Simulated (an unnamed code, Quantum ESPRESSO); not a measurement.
# In2O2, 1 layer in a field-effect set-up, part 3 of 8

Wanted: induced charge and band edges of In2O2, 1 layer beside a charged plate.

Quantum ESPRESSO 7.5; plane-wave DFT, PBE, GBRV ultrasoft pseudopotentials; geometry by the unnamed code with PAW datasets.

So far. Step 3 (SCF with pw.x: neutral sheet, no gate): The run needed 21 iterations to bring the estimated error under 1e-07 Ry.

## Step 6: Band structure: neutral sheet, no gate

A bands run reads the converged density and follows the path given under K_POINTS.

File g0.bands.in:

```
&control
  prefix = 'g0.bands'
  outdir = './out'
  pseudo_dir = './pseudo'
  calculation = 'bands'
  tefield = .true.
  dipfield = .true.
/
&system
  ibrav = 0
  nat = 4
  ntyp = 2
  ecutwfc = 40
  ecutrho = 200
  occupations = 'smearing'
  smearing = 'fd'
  degauss = 0.004
  edir = 3
  emaxpos = 0.205443
  eopreg = 0.01
  eamp = 0.0
  nbnd = 25
/
&electrons
  conv_thr = 1e-07
  mixing_beta = 0.4
  electron_maxstep = 120
  mixing_mode = 'local-TF'
/
ATOMIC_SPECIES
  O   15.9990  o_pbe_v1.2.uspp.F.UPF
  In  114.8180  in_pbe_v1.4.uspp.F.UPF
CELL_PARAMETERS angstrom
  3.44830632654316 -0.00000000000000 0.00000000000000
  -1.72415316327158 2.98632087881698 -0.00000000000000
  0.00000000000000 0.00000000000000 26.67363734690000
ATOMIC_POSITIONS crystal
  O   0.333333333333 0.666666666667 0.416857643141
  In  -0.000000000000 -0.000000000000 0.446417362581
  In  0.000000000000 -0.000000000000 0.553582606515
  O   0.333333333333 0.666666666667 0.583142387763
K_POINTS crystal_b
4
  0.0000000000 0.0000000000 0.0000000000 14
  0.5000000000 0.0000000000 0.0000000000 14
  0.3333333333 0.3333333333 0.0000000000 14
  0.0000000000 0.0000000000 0.0000000000 1
```

Run with:

```bash
cp -r out/g0.save out/g0.bands.save
cp out/g0.xml out/g0.bands.xml
OMP_NUM_THREADS=1 mpirun -n 4 pw.x -nk 4 -in g0.bands.in > g0.bands.out
```

The log of the run:

```text
[banner, memory and clock lines left out]
Program PWSCF v.7.5 starts

          URL

     Presently no symmetry can be used with electric field

     Atomic positions and unit cell read from directory:
     ./out/g0.bands.save/

     G-vector sticks info

     bravais-lattice index     =            0
     lattice parameter (alat)  =       6.5164  a.u.
     unit-cell volume          =    1853.6219 (a.u.)^3
     number of atoms/cell      =            4
     number of atomic types    =            2
     number of electrons       =        38.00
     number of Kohn-Sham states=           25
     kinetic-energy cutoff     =      40.0000  Ry
     charge density cutoff     =     200.0000  Ry
     Exchange-correlation=  SLA  PW   PBX  PBC
                           (   1   4   3   4   0   0   0)

     celldm(1)=   6.516355  celldm(2)=   0.000000  celldm(3)=   0.000000
     celldm(4)=   0.000000  celldm(5)=   0.000000  celldm(6)=   0.000000

     crystal axes: (cart. coord. in units of alat)
               a(1) = (   1.000000  -0.000000   0.000000 )
               a(2) = (  -0.500000   0.866025  -0.000000 )
               a(3) = (   0.000000   0.000000   7.735286 )

     reciprocal axes: (cart. coord. in units 2 pi/alat)
               b(1) = (  1.000000  0.577350 -0.000000 )
               b(2) = (  0.000000  1.154701 -0.000000 )
               b(3) = (  0.000000  0.000000  0.129278 )

     PseudoPot. # 1 for O  read from file:
     ./pseudo/o_pbe_v1.2.uspp.F.UPF
     Pseudo is Ultrasoft + core correction, Zval =  6.0
     Generated by new atomic code, or converted to UPF format
     Using radial grid of  737 points,  5 beta functions with:
                l(1) =   0
                l(2) =   0
                l(3) =   1
                l(4) =   1
                l(5) =   2
     Q(r) pseudized with  8 coefficients,  rinner =    0.900   0.900   0.900
                                                       0.900   0.900

     PseudoPot. # 2 for In read from file:
     ./pseudo/in_pbe_v1.4.uspp.F.UPF
     Pseudo is Ultrasoft + core correction, Zval = 13.0
     Generated by new atomic code, or converted to UPF format
     Using radial grid of  889 points,  6 beta functions with:
                l(1) =   0
                l(2) =   0
                l(3) =   1
                l(4) =   1
                l(5) =   2
                l(6) =   2
     Q(r) pseudized with  6 coefficients,  rinner =    1.400   1.400   1.400
                                                       1.400   1.400

     atomic species   valence    mass     pseudopotential
     O                 6.00    15.99900     O ( 1.00)
     In               13.00   114.81800     In( 1.00)

     No symmetry found

   Cartesian axes

     site n.     atom                  positions (alat units)
         1        O      tau(   1) = (  -0.0000000   0.5773503   3.2245133  )
         2        In     tau(   2) = (   0.0000000   0.0000000   3.4531662  )
         3        In     tau(   3) = (   0.0000000   0.0000000   4.2821201  )
         4        O      tau(   4) = (  -0.0000000   0.5773503   4.5107734  )

     number of k points=    43  Fermi-Dirac smearing, width (Ry)=  0.0040
                       cart. coord. in units 2pi/alat
        k(    1) = (   0.0000000   0.0000000   0.0000000), wk =   0.0465116
        k(    2) = (   0.0357143   0.0206197   0.0000000), wk =   0.0465116
        k(    3) = (   0.0714286   0.0412393   0.0000000), wk =   0.0465116
        k(    4) = (   0.1071429   0.0618590   0.0000000), wk =   0.0465116
        k(    5) = (   0.1428571   0.0824786   0.0000000), wk =   0.0465116
        k(    6) = (   0.1785714   0.1030983   0.0000000), wk =   0.0465116
        k(    7) = (   0.2142857   0.1237179   0.0000000), wk =   0.0465116
        k(    8) = (   0.2500000   0.1443376   0.0000000), wk =   0.0465116
        k(    9) = (   0.2857143   0.1649572   0.0000000), wk =   0.0465116
        k(   10) = (   0.3214286   0.1855769   0.0000000), wk =   0.0465116
        k(   11) = (   0.3571429   0.2061965   0.0000000), wk =   0.0465116
        k(   12) = (   0.3928571   0.2268162   0.0000000), wk =   0.0465116
        k(   13) = (   0.4285714   0.2474358   0.0000000), wk =   0.0465116
        k(   14) = (   0.4642857   0.2680555   0.0000000), wk =   0.0465116
        k(   15) = (   0.5000000   0.2886751   0.0000000), wk =   0.0465116
        k(   16) = (   0.4880952   0.3092948   0.0000000), wk =   0.0465116
        k(   17) = (   0.4761905   0.3299144   0.0000000), wk =   0.0465116
        k(   18) = (   0.4642857   0.3505341   0.0000000), wk =   0.0465116
        k(   19) = (   0.4523810   0.3711537   0.0000000), wk =   0.0465116
        k(   20) = (   0.4404762   0.3917734   0.0000000), wk =   0.0465116
        k(   21) = (   0.4285714   0.4123930   0.0000000), wk =   0.0465116
        k(   22) = (   0.4166667   0.4330127   0.0000000), wk =   0.0465116
        k(   23) = (   0.4047619   0.4536324   0.0000000), wk =   0.0465116
        k(   24) = (   0.3928571   0.4742520   0.0000000), wk =   0.0465116
        k(   25) = (   0.3809524   0.4948717   0.0000000), wk =   0.0465116
        k(   26) = (   0.3690476   0.5154913   0.0000000), wk =   0.0465116
        k(   27) = (   0.3571429   0.5361110   0.0000000), wk =   0.0465116
        k(   28) = (   0.3452381   0.5567306   0.0000000), wk =   0.0465116
        k(   29) = (   0.3333333   0.5773503   0.0000000), wk =   0.0465116
        k(   30) = (   0.3095238   0.5361110   0.0000000), wk =   0.0465116
        k(   31) = (   0.2857143   0.4948717   0.0000000), wk =   0.0465116
        k(   32) = (   0.2619048   0.4536324   0.0000000), wk =   0.0465116
        k(   33) = (   0.2380952   0.4123930   0.0000000), wk =   0.0465116
        k(   34) = (   0.2142857   0.3711537   0.0000000), wk =   0.0465116
        k(   35) = (   0.1904762   0.3299144   0.0000000), wk =   0.0465116
        k(   36) = (   0.1666667   0.2886751   0.0000000), wk =   0.0465116
        k(   37) = (   0.1428571   0.2474358   0.0000000), wk =   0.0465116
        k(   38) = (   0.1190476   0.2061965   0.0000000), wk =   0.0465116
        k(   39) = (   0.0952381   0.1649572   0.0000000), wk =   0.0465116
        k(   40) = (   0.0714286   0.1237179   0.0000000), wk =   0.0465116
        k(   41) = (   0.0476190   0.0824786   0.0000000), wk =   0.0465116
        k(   42) = (   0.0238095   0.0412393   0.0000000), wk =   0.0465116
        k(   43) = (   0.0000000   0.0000000   0.0000000), wk =   0.0465116

     Dense  grid:    88577 G-vectors     FFT dimensions: (  30,  30, 240)

     Smooth grid:    63209 G-vectors     FFT dimensions: (  27,  27, 216)

     The potential is recalculated from file :
[...]
-20.4169 -20.4076 -16.4272 -16.3043 -16.2750 -16.2017 -16.1464 -16.0292
   -15.9740 -15.8638 -15.5829 -15.4423  -8.5618  -8.0141  -5.6552  -5.4613
    -5.3810  -4.8444  -3.0911  -0.4957   1.3302   2.5585   4.0142   4.9478
     5.6794

          k = 0.4643 0.3505 0.0000 (  7868 PWs)   bands (ev):

   -20.4162 -20.4070 -16.4240 -16.3122 -16.2717 -16.1973 -16.1498 -16.0368
   -15.9782 -15.8647 -15.5658 -15.4301  -8.5455  -7.9991  -5.7557  -5.5366
    -5.3341  -4.8292  -3.0792  -0.4385   1.3856   2.6074   4.0374   4.5798
     5.6960

          k = 0.4524 0.3712 0.0000 (  7874 PWs)   bands (ev):

   -20.4152 -20.4061 -16.4195 -16.3210 -16.2688 -16.1911 -16.1541 -16.0463
   -15.9838 -15.8659 -15.5438 -15.4141  -8.5230  -7.9785  -5.8695  -5.6327
    -5.2907  -4.8126  -3.0632  -0.3628   1.4567   2.6764   4.0658   4.1970
     5.7189

          k = 0.4405 0.3918 0.0000 (  7868 PWs)   bands (ev):

   -20.4139 -20.4050 -16.4142 -16.3303 -16.2662 -16.1834 -16.1589 -16.0571
   -15.9907 -15.8673 -15.5183 -15.3950  -8.4949  -7.9528  -5.9941  -5.7441
    -5.2490  -4.7961  -3.0433  -0.2722   1.5383   2.7654   3.8051   4.1097
     5.7476

          k = 0.4286 0.4124 0.0000 (  7882 PWs)   bands (ev):

   -20.4126 -20.4038 -16.4082 -16.3395 -16.2637 -16.1745 -16.1636 -16.0685
   -15.9986 -15.8692 -15.4909 -15.3741  -8.4619  -7.9227  -6.1262  -5.8654
    -5.2081  -4.7806  -3.0204  -0.1708   1.6250   2.8731   3.4300   4.1513
     5.7814

          k = 0.4167 0.4330 0.0000 (  7878 PWs)   bands (ev):

   -20.4111 -20.4026 -16.4017 -16.3483 -16.2613 -16.1699 -16.1625 -16.0800
   -16.0073 -15.8713 -15.4626 -15.3522  -8.4250  -7.8892  -6.2615  -5.9914
    -5.1678  -4.7663  -2.9953  -0.0623   1.7123   2.9965   3.0707   4.1964
     5.8191

          k = 0.4048 0.4536 0.0000 (  7898 PWs)   bands (ev):

   -20.4097 -20.4013 -16.3953 -16.3563 -16.2589 -16.1736 -16.1516 -16.0912
   -16.0165 -15.8735 -15.4350 -15.3305  -8.3855  -7.8535  -6.3952  -6.1168
    -5.1284  -4.7534  -2.9691   0.0492   1.7966   2.7338   3.1304   4.2423
     5.8591

          k = 0.3929 0.4743 0.0000 (  7904 PWs)   bands (ev):

   -20.4083 -20.4001 -16.3893 -16.3632 -16.2562 -16.1773 -16.1394 -16.1017
   -16.0262 -15.8759 -15.4091 -15.3097  -8.3453  -7.8175  -6.5223  -6.2363
    -5.0906  -4.7420  -2.9429   0.1595   1.8754   2.4254   3.2671   4.2869
     5.8988

          k = 0.3810 0.4949 0.0000 (  7910 PWs)   bands (ev):

   -20.4071 -20.3990 -16.3841 -16.3688 -16.2534 -16.1803 -16.1269 -16.1111
   -16.0360 -15.8781 -15.3860 -15.2910  -8.3067  -7.7832  -6.6373  -6.3445
    -5.0557  -4.7321  -2.9184   0.2637   1.9467   2.1527   3.3969   4.3282
     5.9346

          k = 0.3690 0.5155 0.0000 (  7896 PWs)   bands (ev):

   -20.4061 -20.3981 -16.3799 -16.3730 -16.2507 -16.1824 -16.1189 -16.1143
   -16.0457 -15.8801 -15.3666 -15.2752  -8.2726  -7.7535  -6.7345  -6.4358
    -5.0253  -4.7241  -2.8969   0.3555   1.9247   2.0083   3.5083   4.3641
     5.9634

          k = 0.3571 0.5361 0.0000 (  7878 PWs)   bands (ev):

   -20.4053 -20.3974 -16.3774 -16.3753 -16.2483 -16.1838 -16.1247 -16.1027
   -16.0549 -15.8816 -15.3518 -15.2631  -8.2461  -7.7308  -6.8083  -6.5049
    -5.0010  -4.7181  -2.8802   0.4266   1.7526   2.0576   3.5907   4.3926
     5.9872

          k = 0.3452 0.5567 0.0000 (  7868 PWs)   bands (ev):

   -20.4048 -20.3970 -16.3777 -16.3750 -16.2467 -16.1845 -16.1283 -16.0933
   -16.0626 -15.8826 -15.3425 -15.2554  -8.2297  -7.7173  -6.8543  -6.5477
    -4.9850  -4.7143  -2.8695   0.4692   1.6473   2.0910   3.6377   4.4114
     6.0174

          k = 0.3333 0.5774 0.0000 (  7854 PWs)   bands (ev):

   -20.4046 -20.3968 -16.3779 -16.3746 -16.2461 -16.1848 -16.1294 -16.0892
   -16.0660 -15.8830 -15.3392 -15.2527  -8.2243  -7.7131  -6.8698  -6.5619
    -4.9792  -4.7129  -2.8658   0.4818   1.6133   2.1034   3.6513   4.4183
     6.0488

          k = 0.3095 0.5361 0.0000 (  7892 PWs)   bands (ev):

   -20.4054 -20.3975 -16.3798 -16.3730 -16.2482 -16.1843 -16.1257 -16.0995
   -16.0587 -15.8818 -15.3530 -15.2640  -8.2400  -7.7225  -6.8121  -6.5099
    -5.0058  -4.7187  -2.8798   0.4640   1.7196   2.0420   3.6284   4.3855
     5.8822

          k = 0.2857 0.4949 0.0000 (  7910 PWs)   bands (ev):

   -20.4078 -20.3997 -16.3869 -16.3665 -16.2524 -16.1844 -16.1181 -16.1140
   -16.0521 -15.8797 -15.3949 -15.2976  -8.2650  -7.7253  -6.6609  -6.3753
    -5.0901  -4.7366  -2.9151   0.4881   1.8411   1.9603   3.6371   4.2758
     5.5998

          k = 0.2619 0.4536 0.0000 (  7915 PWs)   bands (ev):

   -20.4120 -20.4036 -16.3969 -16.3575 -16.2562 -16.1869 -16.1270 -16.1118
   -16.0497 -15.8814 -15.4636 -15.3510  -8.2715  -7.6898  -6.4518  -6.1899
    -5.2271  -4.7673  -2.9583   0.6090   1.5188   2.2616   3.7326   4.0878
     5.2819

          k = 0.2381 0.4124 0.0000 (  7897 PWs)   bands (ev):

   -20.4183 -20.4094 -16.4087 -16.3474 -16.2576 -16.1942 -16.1377 -16.1105
   -16.0486 -15.8917 -15.5544 -15.4182  -8.2490  -7.5985  -6.2163  -5.9774
    -5.3913  -4.8096  -3.0004   0.8295   1.1223   2.5754   3.8612   3.9113
     4.9612

          k = 0.2143 0.3712 0.0000 (  7899 PWs)   bands (ev):

   -20.4269 -20.4173 -16.4217 -16.3376 -16.2565 -16.2077 -16.1465 -16.1155
   -16.0473 -15.9146 -15.6600 -15.4906  -8.2056  -7.4472  -5.9904  -5.7546
    -5.5311  -4.8606  -3.0407   0.6899   1.1345   2.7973   3.7235   4.1606
     4.6532

          k = 0.1905 0.3299 0.0000 (  7917 PWs)   bands (ev):

   -20.4377 -20.4273 -16.4350 -16.3296 -16.2533 -16.2273 -16.1560 -16.1261
   -16.0456 -15.9483 -15.7720 -15.5604  -8.1636  -7.2398  -5.8599  -5.5354
    -5.5342  -4.9150  -3.0833   0.2438   1.4945   2.7571   3.8831   4.3410
     4.4972

          k = 0.1667 0.2887 0.0000 (  7961 PWs)   bands (ev):

   -20.4509 -20.4393 -16.4479 -16.3262 -16.2510 -16.2484 -16.1729 -16.1398
   -16.0453 -15.9822 -15.8820 -15.6229  -8.1511  -6.9863  -5.8321  -5.3671
    -5.3336  -4.9629  -3.1322  -0.2031   1.7979   2.6475   4.0773   4.2425
     4.5716

          k = 0.1429 0.2474 0.0000 (  7945 PWs)   bands (ev):

   -20.4660 -20.4530 -16.4587 -16.3310 -16.2768 -16.2416 -16.2047 -16.1525
   -16.0468 -16.0017 -15.9832 -15.6778  -8.1859  -6.7015  -5.7535  -5.1748
    -5.1713  -4.9780  -3.1900  -0.6429   1.7552   2.9046   3.8250   4.1631
     4.5205

          k = 0.1190 0.2062 0.0000 (  7955 PWs)   bands (ev):

   -20.4823 -20.4678 -16.4662 -16.3461 -16.3030 -16.2494 -16.2341 -16.1615
   -16.0706 -16.0455 -16.0070 -15.7268  -8.2641  -6.4075  -5.5895  -5.1066
    -4.9949  -4.9044  -3.2574  -1.0697   1.4752   3.4663   3.5986   3.8542
     4.2674

          k = 0.0952 0.1650 0.0000 (  7961 PWs)   bands (ev):

   -20.4987 -20.4825 -16.4688 -16.3681 -16.3280 -16.2959 -16.2332 -16.1666
   -16.1369 -16.0385 -16.0066 -15.7707  -8.3652  -6.1377  -5.3614  -5.0628
    -4.8490  -4.7899  -3.3343  -1.4773   1.1579   3.4042   3.5963   4.0168
     4.1476

          k = 0.0714 0.1237 0.0000 (  7987 PWs)   bands (ev):

   -20.5136 -20.4959 -16.4652 -16.3915 -16.3502 -16.3352 -16.2574 -16.1716
   -16.1640 -16.0277 -16.0048 -15.8094  -8.4664  -5.9344  -5.1044  -4.9615
    -4.7366  -4.6916  -3.4196  -1.8555   0.8636   3.2474   3.3948   3.8193
     4.0548

          k = 0.0476 0.0825 0.0000 (  8011 PWs)   bands (ev):

   -20.5257 -20.5067 -16.4546 -16.4111 -16.3683 -16.3636 -16.3009 -16.1715
   -16.1664 -16.0157 -16.0031 -15.8415  -8.5500  -5.8190  -4.8580  -4.7967
    -4.6577  -4.6201  -3.5088  -2.1844   0.6244   3.1324   3.2507   3.6768
     3.9308

          k = 0.0238 0.0412 0.0000 (  8023 PWs)   bands (ev):

   -20.5336 -20.5138 -16.4387 -16.4238 -16.3805 -16.3798 -16.3405 -16.1680
   -16.1666 -16.0056 -16.0019 -15.8637  -8.6043  -5.7696  -4.6694  -4.6332
    -4.6110  -4.5772  -3.5869  -2.4246   0.4671   3.0623   3.1642   3.5911
     3.8563

          k = 0.0000 0.0000 0.0000 (  8033 PWs)   bands (ev):

   -20.5363 -20.5162 -16.4282 -16.4282 -16.3849 -16.3849 -16.3593 -16.1665
   -16.1665 -16.0015 -16.0015 -15.8718  -8.6231  -5.7567  -4.5956  -4.5956
    -4.5630  -4.5630  -3.6209  -2.5163   0.4120   3.0388   3.1353   3.5625
     3.8315

     XML data file, pseudopotentials, collected wavefunctions

[key lines of the parts left out:]
Dipole field         -0.0000 Ry au,
```

Hardware: 4 MPI ranks of AMD EPYC 9R14 (Zen 4), shared host.

Numbers from this step:

* valence top, on the run's zero: -2.866 eV
* conduction bottom, on the run's zero: -2.516 eV
* gap by band count: 0.3495 eV

Band numbers count within the set of bands kept for display. The electronic bands at the labelled points (eV, zero at the highest filled level of the SCF mesh; v1 is the highest filled band, c1 the lowest empty one):

```
  point     v4     v3     v2     v1    c1    c2    c3    c4
      Γ  -1.73  -1.70  -1.70  -0.75  0.35  3.28  5.91  6.00
halfway  -2.21  -2.18  -2.11  -0.33  2.21  4.34  5.74  6.66
      M  -2.62  -2.53  -1.99  -0.23  2.32  4.15  5.39  6.86
halfway  -3.12  -2.30  -1.90  -0.13  2.81  4.58  5.86  5.94
      K  -3.69  -2.11  -1.85   0.00  3.35  4.48  4.97  6.52
halfway  -2.50  -2.47  -2.10  -0.26  2.66  4.67  5.51  6.94
      Γ  -1.73  -1.70  -1.70  -0.75  0.35  3.28  5.91  6.00
```

Along this path the valence top lies at K and the conduction bottom at Γ.

[end of part 3 of 8]

[Logs are printed without paths, hosts, clocks, repeated set-up lines and the standing remarks that a program may print on its own settings, such as how far it seeks lower states.]

[Hosts, paths, dates, database ids (printed as entryN), source tags and the programs' standing remarks are cut or masked in the printed files.]

[Maps of the electrostatic potential energy from the unnamed code leave out the sawtooth potential of an applied field or a dipole correction, so their vacuum need not be flat; planar profiles and work functions include it.]
